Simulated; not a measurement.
# What other settings do to the phonons of (BaO)3(AgCl)1 [001] superlattice, started as rocksalt type, part 2 of 2

Which inputs matter for the phonons of (BaO)3(AgCl)1 [001] superlattice, started as rocksalt type, and which break the run?

DFT PBEsol, scalar-relativistic, plane waves, PAW.

So far. Step 2 (Modes at Γ): Before it was imposed, the acoustic sum rule was missed by 3.2e-4 eV/Å² and the charge sum rule by 0.031 e. The charge miss is large and points to the mesh or the basis. The lowest optical mode is imaginary, 100.8i cm⁻¹, so the energy falls along it.

The structure was built from a prototype and need not be the compound's stable phase.

## 4. Test: a typed displacement of 0.002 Å

The change under test: a typed displacement of 0.002 Å. A short step drowns in force noise and a long one picks up anharmonic terms. Against the base run the input also has finite displacements, to which this key belongs, in place of linear response, in the unit cell and no field response.

Contents of input.yaml:

```yaml
crystal:
  lattice:
    - [2.7043451337, 2.7043451337, 0.0]
    - [-2.7043451337, 2.7043451337, 0.0]
    - [0.0, 0.0, 11.5908423673]
  atoms:
    - { symbol: Ag, position: [0.5, 0.5, 0.75] }
    - { symbol: Ba, position: [0.0, 0.0, 0.0128676196] }
    - { symbol: Ba, position: [0.5, 0.5, 0.25] }
    - { symbol: Ba, position: [0.0, 0.0, 0.4871323804] }
    - { symbol: Cl, position: [1.0, 0.0, 0.75] }
    - { symbol: O, position: [0.5, 0.5, 0.0185391162] }
    - { symbol: O, position: [1.0, 0.0, 0.25] }
    - { symbol: O, position: [0.5, 0.5, 0.4814608838] }
kpoints:
  mp_grid: { grid: [8, 8, 4] }
hamiltonian:
  xc: pbesol
scf:
  occupations: { method: fixed }
output:
  eigenvalues: true
phonons:
  method: fd
  supercell: [1, 1, 1]
  amplitude: 0.002
```

The run is started by

```
$ dft run input.yaml --threads 8 --pin off --max-ram 14336MiB --backend cpu --events-out ev --progress --plain --runs-dir out
```

Numbers of over 12 decimals in the logs are rounded to 6 here.

Output:

```text
[...]
Crystal: 8 atoms, lattice volume = 169.539 Å³
Basis set: ecut = 420 eV, 3295 PW (Γ), exchange–correlation on 54×54×160 points (8 copies of the dense FFT grid, shifted against one another)
Bands: 45, of which v1, the nominal top of the filled ones, is band 37 counted from 1 (36 counted from 0)
Symmetry: 16 space group operations
k-points: 45 of 256
[...]
SCF iter   1: F=—  HF=-27861.841215 eV  |F-HF|=—  |Δ(HF+E_count)|=         —  Δρ=1.40e-2  dr2=3.40e-1  ethr=1.77e-3  ⟨swp⟩=5.0  Hψ=7314  notcnv=0  defer=218
[...]
SCF iter  13: F=-27861.769729 eV  HF=-27861.769729 eV  |F-HF|=7.28e-12  |Δ(HF+E_count)|=  3.64e-12  Δρ=5.39e-8  dr2=5.48e-12  ethr=1.00e-12  ⟨swp⟩=15.2  Hψ=12032  notcnv=0
SCF 1 converged in 13 iterations: F = -27861.769729 eV  dr2 = 5.48e-12
[...]
Symmetry: 2 space group operations
k-points: 78 of 256 (time reversal used)
[...]
iter 1 solved again at ethr=1.40e-8 eV; its pass at ethr=3.10e-3 eV (dr2=1.03e-5 eV) is discarded
[...]
SCF iter   9: F=-27861.769725 eV  HF=-27861.769725 eV  |F-HF|=1.09e-11  |Δ(HF+E_count)|=  1.09e-11  Δρ=4.30e-8  dr2=2.87e-12  ethr=1.00e-12  ⟨swp⟩=6.1  Hψ=17046  notcnv=0
SCF 2 converged in 9 iterations: F = -27861.769725 eV  dr2 = 2.87e-12
[...]
SCF iter   8: F=-27861.769723 eV  HF=-27861.769723 eV  |F-HF|=7.28e-12  |Δ(HF+E_count)|=  7.28e-12  Δρ=4.14e-8  dr2=2.70e-12  ethr=1.00e-12  ⟨swp⟩=6.0  Hψ=18630  notcnv=0
SCF 3 converged in 8 iterations: F = -27861.769723 eV  dr2 = 2.70e-12
[...]
SCF iter  10: F=-27861.769720 eV  HF=-27861.769720 eV  |F-HF|=7.28e-12  |Δ(HF+E_count)|=  3.64e-12  Δρ=1.46e-8  dr2=3.33e-13  ethr=1.00e-12  ⟨swp⟩=6.4  Hψ=15471  notcnv=0
SCF 4 converged in 10 iterations: F = -27861.769720 eV  dr2 = 3.33e-13
[...]
SCF iter   9: F=-27861.769727 eV  HF=-27861.769727 eV  |F-HF|=1.82e-11  |Δ(HF+E_count)|=  3.64e-12  Δρ=2.34e-8  dr2=7.99e-13  ethr=1.00e-12  ⟨swp⟩=7.0  Hψ=15653  notcnv=0
SCF 5 converged in 9 iterations: F = -27861.769727 eV  dr2 = 7.99e-13
[...]
SCF iter  11: F=-27861.769722 eV  HF=-27861.769722 eV  |F-HF|=3.64e-12  |Δ(HF+E_count)|=    0.00e0  Δρ=8.57e-9  dr2=1.31e-13  ethr=1.00e-12  ⟨swp⟩=4.0  Hψ=13639  notcnv=0
SCF 6 converged in 11 iterations: F = -27861.769722 eV  dr2 = 1.31e-13
[...]
SCF iter   6: F=-27861.769721 eV  HF=-27861.769721 eV  |F-HF|=7.28e-12  |Δ(HF+E_count)|=  3.64e-12  Δρ=3.61e-8  dr2=1.63e-12  ethr=1.00e-12  ⟨swp⟩=6.6  Hψ=15490  notcnv=0
SCF 7 converged in 6 iterations: F = -27861.769721 eV  dr2 = 1.63e-12
[...]
SCF iter   9: F=-27861.769726 eV  HF=-27861.769726 eV  |F-HF|=7.28e-12  |Δ(HF+E_count)|=    0.00e0  Δρ=3.24e-8  dr2=1.55e-12  ethr=1.00e-12  ⟨swp⟩=7.3  Hψ=15757  notcnv=0
SCF 8 converged in 9 iterations: F = -27861.769726 eV  dr2 = 1.55e-12
[...]
SCF iter   6: F=-27861.769724 eV  HF=-27861.769724 eV  |F-HF|=3.64e-12  |Δ(HF+E_count)|=    0.00e0  Δρ=2.52e-8  dr2=6.43e-13  ethr=1.00e-12  ⟨swp⟩=6.6  Hψ=15493  notcnv=0
SCF 9 converged in 6 iterations: F = -27861.769724 eV  dr2 = 6.43e-13
SCF converged after 13 iterations
Free energy (F): -27861.769729 eV
[...]
Internal energy: -27861.769729 eV  (E = F + TS)
E sigma→0 (E₀):  -27861.769729 eV
Fermi energy:    8.713401 eV
[...]
--- Forces (eV/Å), atoms counted from 1 ---
  atom   1  Ag    -0.00000000     0.00000000     0.00000000
  atom   2  Ba    -0.00000000     0.00000000     0.00032127
  atom   3  Ba    -0.00000000     0.00000000     0.00000000
  atom   4  Ba    -0.00000000     0.00000000    -0.00032127
  atom   5  Cl     0.00000000    -0.00000000     0.00000000
  atom   6  O      0.00000000     0.00000000     0.00070712
  atom   7  O      0.00000000     0.00000000     0.00000000
  atom   8  O      0.00000000     0.00000000    -0.00070712
  max |Σ_I F_I| component: 1.08e-19 eV/Å
--- Band table (eV; the first three rows and the last of 45) ---
  k-point 0: bands = [... 33 lower, 8.2642, 8.2642, 8.3986, 8.3986, 9.1018, 10.8529, 11.6288, 12.7328, ... 4 higher]
  k-point 1: bands = [... 33 lower, 8.2610, 8.2610, 8.3998, 8.3998, 9.3076, 10.8526, 11.6265, 12.7431, ... 4 higher]
  k-point 2: bands = [... 33 lower, 8.2578, 8.2578, 8.4009, 8.4009, 9.4849, 10.8523, 11.6242, 12.5581, ... 4 higher]
  k-point 44: bands = [... 33 lower, 8.5409, 8.5409, 8.7126, 8.7126, 10.1636, 11.2970, 11.2970, 12.5154, ... 4 higher]
--- Phonons: 8 displaced members + reference (amplitude 0.002 Å, Σ member SCF iterations 68) ---
  symmetry images taken by strict's conditions (phonons.symmetry_images: auto; settled by no image being taken that strict refuses)
  ASR residual: 5.159e-4 → 0.000e0 eV/Å²; symmetrization residual: 2.357e-4 eV/Å²
  largest component of a force at the reference: 7.1e-4 eV/Å
[...]
density of states and harmonic sums: on the 16×16×6 q-mesh, interpolated from the force constants of a 1×1×1 supercell (no non-analytic term)
  largest difference from the sums on the solved wave vectors: F 5.61e-1 eV, S 8.19e-4 and C_V 2.59e-4 eV/K
  zero-point energy: 0.172408 eV/cell   skipped modes (ω ≤ 0): 183, of them read as no rigid motion or as one in doubt: 180 (1.000e0 modes/cell left out, lowest -100.84 cm⁻¹)   left out of the sums: 4.17e-2 of the cell's modes: C_V's classical limit lies that fraction below 3 k_B per atom; for a crystal, a wire or a layer, F and S can be off by more, and a phonons.interpolated_qmesh denser along its periods is the remedy for the sampling
```

Run time: 67 s. Hardware: 8 threads of Arm Neoverse V1, shared host; peak memory 0.99 GiB.

This step gave:

```
sum-rule residual before enforcement : 5.16e-4 eV/Å²
```

Without the LO-TO term. Patterns of degenerate modes are one choice out of their space. Modes at Γ, with each element's share of the kinetic energy (negative means imaginary):

| mode | frequency (cm⁻¹) | symmetry | Ag % | Ba % | Cl % | O % |
| --- | --- | --- | --- | --- | --- | --- |
| 1 | -100.8 | A2u | 66 | 5 | 1 | 28 |
| 2 | 0.0 | acoustic | 18 | 68 | 6 | 8 |
| 3 | 0.0 | acoustic | 18 | 68 | 6 | 8 |
| 4 | 0.0 | acoustic | 18 | 68 | 6 | 8 |
| 5 | 28.6 | Eu | 54 | 25 | 20 | 1 |
| 6 | 28.6 | Eu | 54 | 25 | 20 | 1 |
| 7 | 48.7 | Eg | 0 | 95 | 0 | 5 |
| 8 | 48.7 | Eg | 0 | 95 | 0 | 5 |
| 9 | 76.1 | Eu | 0 | 95 | 0 | 4 |
| 10 | 76.1 | Eu | 0 | 95 | 0 | 4 |
| 11 | 100.8 | A1g | 0 | 91 | 0 | 9 |
| 12 | 121.5 | A2u | 0 | 90 | 3 | 7 |
| 13 | 125.0 | Eu | 27 | 1 | 62 | 10 |
| 14 | 125.0 | Eu | 27 | 1 | 62 | 10 |
| 15 | 148.5 | Eu | 0 | 6 | 12 | 82 |
| 16 | 148.5 | Eu | 0 | 6 | 12 | 82 |
| 17 | 149.9 | A2u | 15 | 20 | 1 | 64 |
| 18 | 152.7 | Eg | 0 | 5 | 0 | 95 |
| 19 | 152.7 | Eg | 0 | 5 | 0 | 95 |
| 20 | 162.3 | Eu | 0 | 5 | 0 | 95 |
| 21 | 162.3 | Eu | 0 | 5 | 0 | 95 |
| 22 | 198.9 | A2u | 0 | 8 | 54 | 38 |
| 23 | 259.7 | A2u | 1 | 9 | 35 | 55 |
| 24 | 284.1 | A1g | 0 | 9 | 0 | 91 |

With finite displacements and a typed displacement of 0.002 Å in place of linear response, the modes at Γ move by less than 0.1 cm⁻¹.

## 5. Summary of results

| Property | Result |
| --- | --- |
| highest optical mode at the zone centre (no LO-TO term), base | 284 cm⁻¹ |
| lowest optical zone-centre mode, base | -101 cm⁻¹ |
| highest optical mode at the zone centre (no LO-TO term), a typed displacement of 0.002 Å | 284 cm⁻¹ |
| lowest optical zone-centre mode, a typed displacement of 0.002 Å | -101 cm⁻¹ |

**Reading.** With Raman by displacements the run was refused at the start: Raman tensors asked of finite displacements. With finite displacements and a typed displacement of 0.002 Å in place of linear response, the modes at Γ move by less than 0.1 cm⁻¹. The base run itself has imaginary modes: it ran to its end, but the structure is not a minimum. With the field response the log warns that the k mesh is coarse for the force constants too, so the frequencies may not be converged. Spin-orbit coupling is left out, which can matter for the heavy elements here. The starting cell was built on a prototype and not taken from a measurement, so the phase need not exist. These are harmonic frequencies at zero temperature: anharmonic shifts, linewidths and thermal expansion are left out.

[Logs are printed without paths, hosts, clocks, repeated set-up lines and the standing remarks that a program may print on its own settings, such as how far it seeks lower states.]

[Hosts, paths, dates, database ids (printed as entryN), source tags and the programs' standing remarks are cut or masked in the printed files.]
